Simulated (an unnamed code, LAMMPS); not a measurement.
# A frame of liquid Al from 1200 K, run at 300 K (183 atoms) in motion, part 2 of 2

How do the atoms of a frame of liquid Al from 1200 K, run at 300 K (183 atoms) move, and what local order do they keep?

unnamed code; Kohn-Sham DFT, PBE, PAW (set soft_2), plane waves.

The cell: 183 Al. The starting topology of bonds comes from the classical model. The cell was made at 1200 K but the dynamics is set to 300 K: the trajectory isn't one at 1200 K. The Brillouin zone is sampled at Γ only, in a cell whose shortest periodic width is 15 Å.

So far. Step 3 (Dynamics started at 300 K): Mean square displacement from the first frame to the last: Al 0.25 Å².

## 3. Dynamics started at 300 K (continued)

Table of mean square displacement, Al by time lag:

```
time lag (fs)  mean square displacement, Al (Å²)
          2.0                             2.7e-4
          4.0                            0.00107
          6.0                            0.00241
          8.0                            0.00430
         10.0                            0.00673
         12.0                            0.00968
         14.0                             0.0132
         16.0                             0.0171
         18.0                             0.0216
         20.0                             0.0265
         22.0                             0.0318
         24.0                             0.0376
         26.0                             0.0437
         28.0                             0.0501
         30.0                             0.0568
         32.0                             0.0637
         34.0                             0.0709
         36.0                             0.0782
         38.0                             0.0857
         40.0                             0.0933
         42.0                              0.101
         44.0                              0.109
```

Over the second half of 86 fs the temperature averages 741 K, rising from about 728 to 765 K (means over the first and last quarter of that half). The conserved energy stays within 0.24 meV/atom, peak to peak. The atoms reach a mean square displacement of 0.25 Å² at the end; the farthest move is 1.10 Å. The mean temperature of 741 K lies well off the 300 K of the input, so the thermostat hasn't yet brought the run to equilibrium. The count of bonds goes from 1010 in the first frame to 1014 in the last, by one set of cutoffs: 79 pairs passed out of them and 83 came within. The run spans 0.09 ps, too short for its means to be equilibrium values.

## 4. Distances and neighbours late in the run

The g(r) is a mean over the second half; what follows it is taken at the last frame.

Density 2.33 g/cm³, 19.19 Å³ an atom.

Mean of 23 frames. Pair distribution function in bins of 0.2 Å:

| r (Å) | total |
| --- | --- |
| 2.30 | 0.02 |
| 2.50 | 0.84 |
| 2.70 | 2.57 |
| 2.90 | 2.65 |
| 3.10 | 1.72 |
| 3.30 | 1.10 |
| 3.50 | 0.70 |
| 3.70 | 0.64 |
| 3.90 | 0.57 |
| 4.10 | 0.53 |
| 4.30 | 0.64 |
| 4.50 | 0.95 |
| 4.70 | 1.04 |
| 4.90 | 1.21 |
| 5.10 | 1.17 |
| 5.30 | 1.25 |
| 5.50 | 1.21 |
| 5.70 | 1.10 |
| 5.90 | 0.97 |
| 6.10 | 0.89 |
| 6.30 | 0.84 |
| 6.50 | 0.84 |
| 6.70 | 0.92 |
| 6.90 | 0.95 |
| 7.10 | 1.00 |
| 7.30 | 1.06 |
| 7.50 | 1.10 |

Bonds by pair of elements; cutoffs follow the first minimum of g(r), held within bounds set by covalent radii, and pairs that aren't listed don't count as bonded:

```
pair A-B  cutoff (Å)  bonds  mean length (Å)  spread (Å)  shortest (Å)  B about A  A about B
   Al-Al        3.62   1014             3.00       0.281          2.36       11.1       11.1
```

How many atoms have how many bonded neighbours:

```
element  mean  8   9  10  11  12  13  14
     Al  11.1  2  11  41  66  43  19   1
```

Bond length by coordination (bonds to H left out):

```csv
element,coordination,atoms,mean bond length (Å)
Al,8,2,2.83
Al,9,11,2.90
Al,10,41,2.94
Al,11,66,2.98
Al,12,43,3.05
Al,13,19,3.06
Al,14,1,3.13
```

The first peak of g(r) lies near 2.8 Å. By these cutoffs 36 % of Al atoms have 11 bonded neighbours. Bonds at Al atoms with 9 neighbours average 2.90 Å, against 3.06 Å at those with 13.

## 5. Single point at the last frame

The last frame is solved again with fuller output, to read the electronic structure of a thermally displaced geometry.

Contents of input.yaml:

```yaml
crystal:
  lattice:
    - [15.20039, 0.0, 0.0]
    - [0.0, 15.20039, 0.0]
    - [0.0, 0.0, 15.20039]
  atoms:
    - { symbol: Al, position: [0.38411, 0.22106, 0.01342] }
    - { symbol: Al, position: [0.07167, 0.29114, 0.18568] }
    - { symbol: Al, position: [0.7611, 0.94383, 0.50482] }
    - { symbol: Al, position: [0.75323, 0.82556, 0.08544] }
    - { symbol: Al, position: [0.97404, 0.05314, 0.34318] }
    - { symbol: Al, position: [0.89148, 0.60345, 0.20192] }
    - { symbol: Al, position: [0.60559, 0.42697, 0.02425] }
    - { symbol: Al, position: [0.21692, 0.28419, 0.5626] }
    - { symbol: Al, position: [0.29508, 0.77143, 0.90957] }
    - { symbol: Al, position: [0.82559, 0.58421, 0.4934] }
    - { symbol: Al, position: [0.88541, 0.73489, 0.37403] }
    - { symbol: Al, position: [0.2585, 0.102, 0.49468] }
    - { symbol: Al, position: [0.39484, 0.318, 0.8612] }
    - { symbol: Al, position: [0.20436, 0.28907, 0.85819] }
    - { symbol: Al, position: [0.34986, 0.15791, 0.33322] }
    - { symbol: Al, position: [0.206, 0.75943, 0.06615] }
    - { symbol: Al, position: [0.77316, 0.27546, 0.35822] }
    - { symbol: Al, position: [0.65939, 0.5523, 0.644] }
    - { symbol: Al, position: [0.25124, 0.1819, 0.18084] }
    - { symbol: Al, position: [0.27361, 0.91264, 0.53264] }
    - { symbol: Al, position: [0.9298, 0.9035, 0.42779] }
    - { symbol: Al, position: [0.61945, 0.28589, 0.91662] }
    - { symbol: Al, position: [0.7741, 0.88033, 0.68001] }
    - { symbol: Al, position: [0.55815, 0.15193, 0.61881] }
    - { symbol: Al, position: [0.63137, 0.1072, 0.95953] }
    - { symbol: Al, position: [0.14815, 0.70959, 0.40707] }
    - { symbol: Al, position: [0.16262, 0.52587, 0.81222] }
    - { symbol: Al, position: [0.33742, 0.76511, 0.69293] }
    - { symbol: Al, position: [0.05301, 0.63693, 0.11037] }
    - { symbol: Al, position: [0.05921, 0.10906, 0.50903] }
    - { symbol: Al, position: [0.50938, 0.14629, 0.44193] }
    - { symbol: Al, position: [0.4843, 0.4657, 0.17901] }
    [... 145 atom lines left out ...]
    - { symbol: Al, position: [0.87823, 0.30444, 0.48193] }
    - { symbol: Al, position: [0.90376, 0.54122, 0.03195] }
    - { symbol: Al, position: [0.50046, 0.46411, 0.89484] }
    - { symbol: Al, position: [0.03575, 0.02646, 0.70314] }
    - { symbol: Al, position: [0.71012, 0.81189, 0.38922] }
    - { symbol: Al, position: [0.77192, 0.08615, 0.62819] }
kpoints:
  mp_grid: { grid: [1, 1, 1] }
hamiltonian:
  xc: pbe
scf:
  occupations: { method: fermi_dirac, width: 0.1 }
output:
  forces: true
  stress: true
  populations: true
  dos:
    method: { smearing: { sigma: 0.1 } }
    de: 0.1
    projected: { site_lists: { Al: [Al] } }
  eigenvalues: true
  write_density: true
  write_potential: true
  volumetric_format: npy
  elf: true
```

Launch:

```sh
> dft run input.yaml --threads 4 --pin off --max-ram 8192MiB --backend cpu --events-out ev --progress --plain --runs-dir out
```

Numbers of over 12 decimals in the logs are rounded to 6 here.

Log:

```text
[...]
Crystal: 183 atoms, lattice volume = 3512.078 Å³
Basis set: ecut = 420 eV, 68699 PW (Γ), exchange–correlation on 216×216×216 points (8 copies of the dense FFT grid, shifted against one another)
Bands: 458, of which v1, the nominal top of the filled ones, is band 275 counted from 1 (274 counted from 0)
Symmetry: 1 space group operations
[...]
k-points: 1
[...]
SCF iter   1: F=—  HF=-98322.361380 eV  |F-HF|=—  |Δ(HF+E_count)|=         —  Δρ=2.34e-3  dr2=7.27e-1  ethr=1.77e-3  ⟨swp⟩=7.0  Hψ=2330  notcnv=0  defer=9
[...]
SCF iter   7: F=-98322.266277 eV  HF=-98322.266277 eV  |F-HF|=2.37e-8  |Δ(HF+E_count)|=   3.80e-8  Δρ=8.27e-7  dr2=6.04e-8  ethr=1.82e-11  ⟨swp⟩=15.0  Hψ=2968  notcnv=0
SCF 1 converged in 7 iterations: F = -98322.266277 eV  dr2 = 6.04e-8
[...]
SCF converged after 7 iterations
Free energy (F): -98322.266277 eV
[...]
Internal energy: -98319.108616 eV  (E = F + TS)
E sigma→0 (E₀):  -98320.687447 eV
Entropy (-TS):   -3.157661 eV (-17.255 meV/atom)
Fermi energy:    6.544393 eV
[...]
--- Forces (eV/Å), atoms counted from 1 ---
  atom   1  Al    -0.21628151    -0.76779220    -0.21631395
  atom   2  Al     0.10346924     0.21726056    -0.17289423
  atom   3  Al     0.25920218     0.30800954    -0.12766321
  atom   4  Al     0.29889295    -0.57419079    -0.51051213
  atom   5  Al     0.14368456     0.60250845     0.20588654
  atom   6  Al     0.06523578    -0.02347645    -0.08683669
  atom   7  Al     0.61472002     0.21648970     0.56111134
  atom   8  Al     0.15013551     0.26616414     0.31995755
  atom   9  Al     0.29938602     0.27634575    -0.61939388
  atom  10  Al     0.24728148    -0.10175249     0.07408074
  atom  11  Al    -0.45400564    -0.45155752    -0.24038058
  atom  12  Al    -0.31182087     0.67246426    -0.79191018
  atom  13  Al    -0.02075568    -0.20684974    -0.28891579
  atom  14  Al    -0.13833151     0.35362227     0.63307054
[...]
atom 182  Al     0.07238441    -0.02419892     0.14657498
  atom 183  Al    -0.07732527    -0.83001456     0.70239381
  max |Σ_I F_I| component: 9.89e-6 eV/Å
--- Stress (GPa, compression-positive) ---
       -1.533365       0.386832      -0.055250
        0.386832      -1.413622       0.212321
       -0.055250       0.212321      -2.158729
  P = ⅓ Tr σ = -1.7019 GPa (-17.019 kbar)
--- Band table (eV) ---
[...]
--- Löwdin populations: 183 sites ---
  site symbol       q [e]
     0     Al      3.0120
     1     Al      2.9485
     2     Al      2.9580
[...]
182     Al      3.0020
  spilling = 0.012410 (of n_electrons = 549.000000)
```

It took 84 s on 4 threads of Arm Neoverse V1, shared host; peak memory 4.3 GiB.

Numbers from this run:

```yaml
free_energy: -98322.2663 eV
free_energy_per_atom: -537.2801 eV/atom
scf_cycles: 7
pressure: -1.702 GPa
r_m_s_force_component: 0.4782 eV/Å
longest_force: 2.282 eV/Å
fermi_energy: 6.544 eV
levels_partly_filled_by_over_2_per_cent: 37
spilling_of_the_projection: 0.01241
```

Neighbours are counted within 3.62 Å (Al-Al), the cutoffs taken from the dynamics.

Length of the force by element and coordination:

```
element  coordination  atoms  mean length of the force (eV/Å)  spread   least   most
     Al           all    183                            0.721   0.408  0.0435   2.28
     Al             8      2                            0.856   0.310   0.546   1.17
     Al             9     11                            0.812   0.491   0.168   1.87
     Al            10     41                            0.888   0.480  0.0533   2.28
     Al            11     66                            0.721    0.36   0.111   1.69
     Al            12     43                            0.597   0.356  0.0874   1.93
     Al            13     19                            0.572   0.308  0.0435   1.42
     Al            14      1                            0.753       0   0.753  0.753
```

The mean of these charges, 0.037 e, is only the charge that the projection spills.

Löwdin charges by element and coordination (they lack the spilled electrons, 0.037 e an atom on average):

| element | coordination | atoms | mean charge (e) | spread | least | most |
| --- | --- | --- | --- | --- | --- | --- |
| Al | all | 183 | 0.0372 | 0.0435 | -0.0851 | 0.138 |
| Al | 8 | 2 | -0.0501 | 0.035 | -0.0851 | -0.0151 |
| Al | 9 | 11 | 0.0076 | 0.053 | -0.0837 | 0.0867 |
| Al | 10 | 41 | 0.015 | 0.0404 | -0.065 | 0.0989 |
| Al | 11 | 66 | 0.0348 | 0.0366 | -0.0521 | 0.117 |
| Al | 12 | 43 | 0.0575 | 0.0348 | -0.0164 | 0.138 |
| Al | 13 | 19 | 0.0736 | 0.0306 | -0.0012 | 0.121 |
| Al | 14 | 1 | 0.0471 | 0 | 0.0471 | 0.0471 |

States in the cell by windows of 1 eV, zero at the Fermi level; the larger projections on atomic orbitals stand beside the total:

| from (eV) | to (eV) | total | Al p | Al s |
| --- | --- | --- | --- | --- |
| -11 | -10 | 2.9 | 0.4 | 2.5 |
| -10 | -9 | 31.6 | 15.2 | 16.3 |
| -9 | -8 | 23.0 | 13.2 | 9.7 |
| -8 | -7 | 51.9 | 32.0 | 19.7 |
| -7 | -6 | 52.6 | 33.4 | 19.0 |
| -6 | -5 | 34.3 | 21.5 | 12.6 |
| -5 | -4 | 79.9 | 52.4 | 26.9 |
| -4 | -3 | 66.5 | 47.8 | 18.1 |
| -3 | -2 | 66.7 | 48.9 | 16.8 |
| -2 | -1 | 90.8 | 62.9 | 25.7 |
| -1 | 0 | 49.5 | 36.3 | 11.4 |
| 0 | 1 | 110.3 | 75.2 | 29.1 |
| 1 | 2 | 92.2 | 62.1 | 22.6 |
| 2 | 3 | 106.4 | 70.4 | 24.3 |

The levels nearest the highest filled one (over half full), pooled over k-points and spins:

| level less the highest filled one (eV) | occupation |
| --- | --- |
| -0.0942 | 1.45 |
| -0.0796 | 1.39 |
| -0.0532 | 1.27 |
| -0.0442 | 1.23 |
| -0.0198 | 1.11 |
| 0 | 1.01 |
| 0.0247 | 0.885 |
| 0.049 | 0.767 |
| 0.073 | 0.657 |
| 0.0816 | 0.62 |
| 0.108 | 0.514 |
| 0.128 | 0.44 |

Electrostatic potential energy in the ab plane at fractional z = 0.343, with atoms of Al within 0.2 Å of it. With pseudopotentials it is smooth inside the atoms' cores, unlike the true potential.

Ten even steps from '0' (-11 eV) to '9' (9 eV), each cell a mean:
```
8999876679999865578999988899999742257999877
9999999998888888888899988889999998999998889
8889999862113788521147998999998899999988888
4468999711430476115305899998742358999999876
3357999841111687311026888888620037888767875
7788887777778999876778888888864568873001477
8888754578999877889864468999999899861000378
2246765679996211157742258999999999986434675
2302788889984034117876679999998644689999840
1103787534676311158999988999984011048999851
5578973000278877778998522258985011048999987
9999985211479973112676114205898655677655789
9876678777899830340266202126999989872021168
8410037899999851111488865678998899961142058
8400026899999988767777789999999999986323589
8764578998754579986211148999999866688988888
5789988998521268984045117999997201027987423
0488742357754578986211258999986113116872033
0577202105888644578887899877787532358973021
7898401016885012027999999887789999999998655
8999865578985023117999999999999999999999877
2588753357998633479999888999999977789996311
1167401104899987889998766899998510026883045
1588510015899865578998767899997302105886211
```
Columns run along a (15.2 Å; values clipped at the 3rd and 97th percentile), rows up along b (15.2 Å). Atoms in or near the plane, at fractional coordinates: Al at (0.97, 0.05), Al at (0.35, 0.16), Al at (0.43, 0.84), Al at (0.49, 0.31), Al at (0.57, 0.50), Al at (0.35, 0.64), Al at (0.24, 0.84), Al at (0.89, 0.45), Al at (0.39, 0.47), Al at (0.97, 0.25).

Valence density in the ab plane at fractional z = 0.343, with atoms of Al within 0.2 Å of it. It is the smooth field of the valence electrons, not physical close to the nuclei.

Ten even steps from '0' (0.05 e/Å³) to '9' (0.26 e/Å³), each cell a mean:
```
4323466643223478763212466531002345554334565
2212233433333456765433344431101123322233443
5432223455445667765555433332222222222344555
7653223562114888721157543344555444333456677
6554334686335666643477654456776676555678887
5544557898643333445677765444677776677557876
5556799985322334445677875321234444566335876
6679999864234434577787764200012344455557888
2148877654456411378666543100013566543334575
2247666666677755664333343211135432453211344
4444456534665678764334554443345533565321123
2223356644543467656667621145445667776644322
3445566554322353113888742366433444567422554
6665566432212355346765555554444333455212565
5653455433333445667765433223344433345655544
4555543334566554467743454222234555544444443
6544333456765665567411265322246642355455655
4765555688877876556644564333457731256566311
5666631257667997655444433334566765665456422
5434654466456632355332222333333333333345666
4323589975335421355322333222111111222234565
5544678875323577753223444321001234444345654
2677752245323477642123565421012454466556410
5656765454223578752113577531013432245456644
```
Columns run along a (15.2 Å), rows up along b (15.2 Å). Atoms in or near the plane, at fractional coordinates: Al at (0.97, 0.05), Al at (0.35, 0.16), Al at (0.43, 0.84), Al at (0.49, 0.31), Al at (0.57, 0.50), Al at (0.35, 0.64), Al at (0.24, 0.84), Al at (0.89, 0.45), Al at (0.39, 0.47), Al at (0.97, 0.25).

Löwdin charges run from -0.09 to +0.14 e, about a mean that is the spilled charge alone. Among metals such projection charges depend strongly on the orbitals used and are no measure of ionicity. Within 0.4 eV of the Fermi level the largest share is Al p (74 % of the projected weight).

A closer look about Al30, which has 12 bonded neighbours where the commonest count for Al is 11: 13 atoms, nearest first, numbered in the order of the input, with positions taken from that point.

```
 atom      x      y      z  distance (Å)  bonds  Löwdin charge (e)     Fx     Fy  Fz (eV/Å)
 Al30   0.00   0.00   0.00          0.00     12               0.10   0.15  -0.02       0.08
Al165  -0.11   2.81   0.18          2.82     11               0.00  -0.21  -0.42       0.01
 Al93  -2.81   0.17  -0.49          2.86     13               0.12  -0.10   0.07      -0.19
Al138   1.97  -1.22   1.75          2.90      8              -0.09  -0.95  -0.19       0.64
  Al5  -1.29  -0.85  -2.52          2.96     11               0.01   0.14   0.60       0.21
Al164  -1.89  -2.02   1.15          3.00     10               0.03  -0.76  -0.11      -0.20
 Al12   3.03  -0.11  -0.22          3.04     13               0.09  -0.31   0.67      -0.79
Al156   1.40   1.54  -2.22          3.04     14               0.05  -0.75  -0.05       0.09
 Al86   0.82  -2.81  -1.01          3.10     12               0.04  -0.55   0.00       0.16
Al181  -0.36  -1.26   2.95          3.23     11              -0.03   0.01   0.33       0.97
 Al70  -2.19   1.10   2.17          3.27     11               0.05   0.41  -0.11       0.05
 Al35   1.47  -0.98  -2.91          3.40     13               0.02   0.49  -0.35      -0.12
 Al53   0.46   1.95   2.90          3.53     12               0.12   0.00  -0.09       0.21
```

The column of bonds counts only the pairs Al-Al within 3.62 Å; other neighbours, such as metal atoms beside each other in a compound, aren't counted, and periodic images can show an atom twice.

## 6. What came out

| Property | Result |
| --- | --- |
| mean temperature, second half | 741.3 K |
| temperature swing, second half | 20.04 K |
| mean pressure, second half | -0.718 GPa |
| slope of the conserved energy against time, by least squares | -0.7106 meV/atom/ps |
| free energy per atom | -537.2801 eV/atom |
| pressure | -1.702 GPa |
| r.m.s. force component | 0.4782 eV/Å |
| wall time of the 2 DFT runs | 23 min |

What this shows: Over the second half of 86 fs the temperature averages 741 K, rising from about 728 to 765 K (means over the first and last quarter of that half). The conserved energy stays within 0.24 meV/atom, peak to peak. The mean temperature of 741 K lies well off the 300 K of the input, so the thermostat hasn't yet brought the run to equilibrium. The count of bonds goes from 1010 in the first frame to 1014 in the last, by one set of cutoffs: 79 pairs passed out of them and 83 came within. The run spans 0.09 ps, too short for its means to be equilibrium values. Counting bonds as in the table, 36 % of Al atoms have 11 bonded neighbours. 37 levels are partly filled, by over 2 % (at Γ alone), as in a metal.

**Limits.** The network of bonds at the start is that of the classical potential that made the cell; in DFT 79 of its 1010 bonded pairs passed out of the cutoffs and 83 came within them. The pressure of -1.7 GPa is that of one thermal frame at a volume set beforehand, without the kinetic term.

[Logs are printed without paths, hosts, clocks, repeated set-up lines and the standing remarks that a program may print on its own settings, such as how far it seeks lower states.]

[Hosts, paths, dates, database ids (printed as entryN), source tags and the programs' standing remarks are cut or masked in the printed files.]
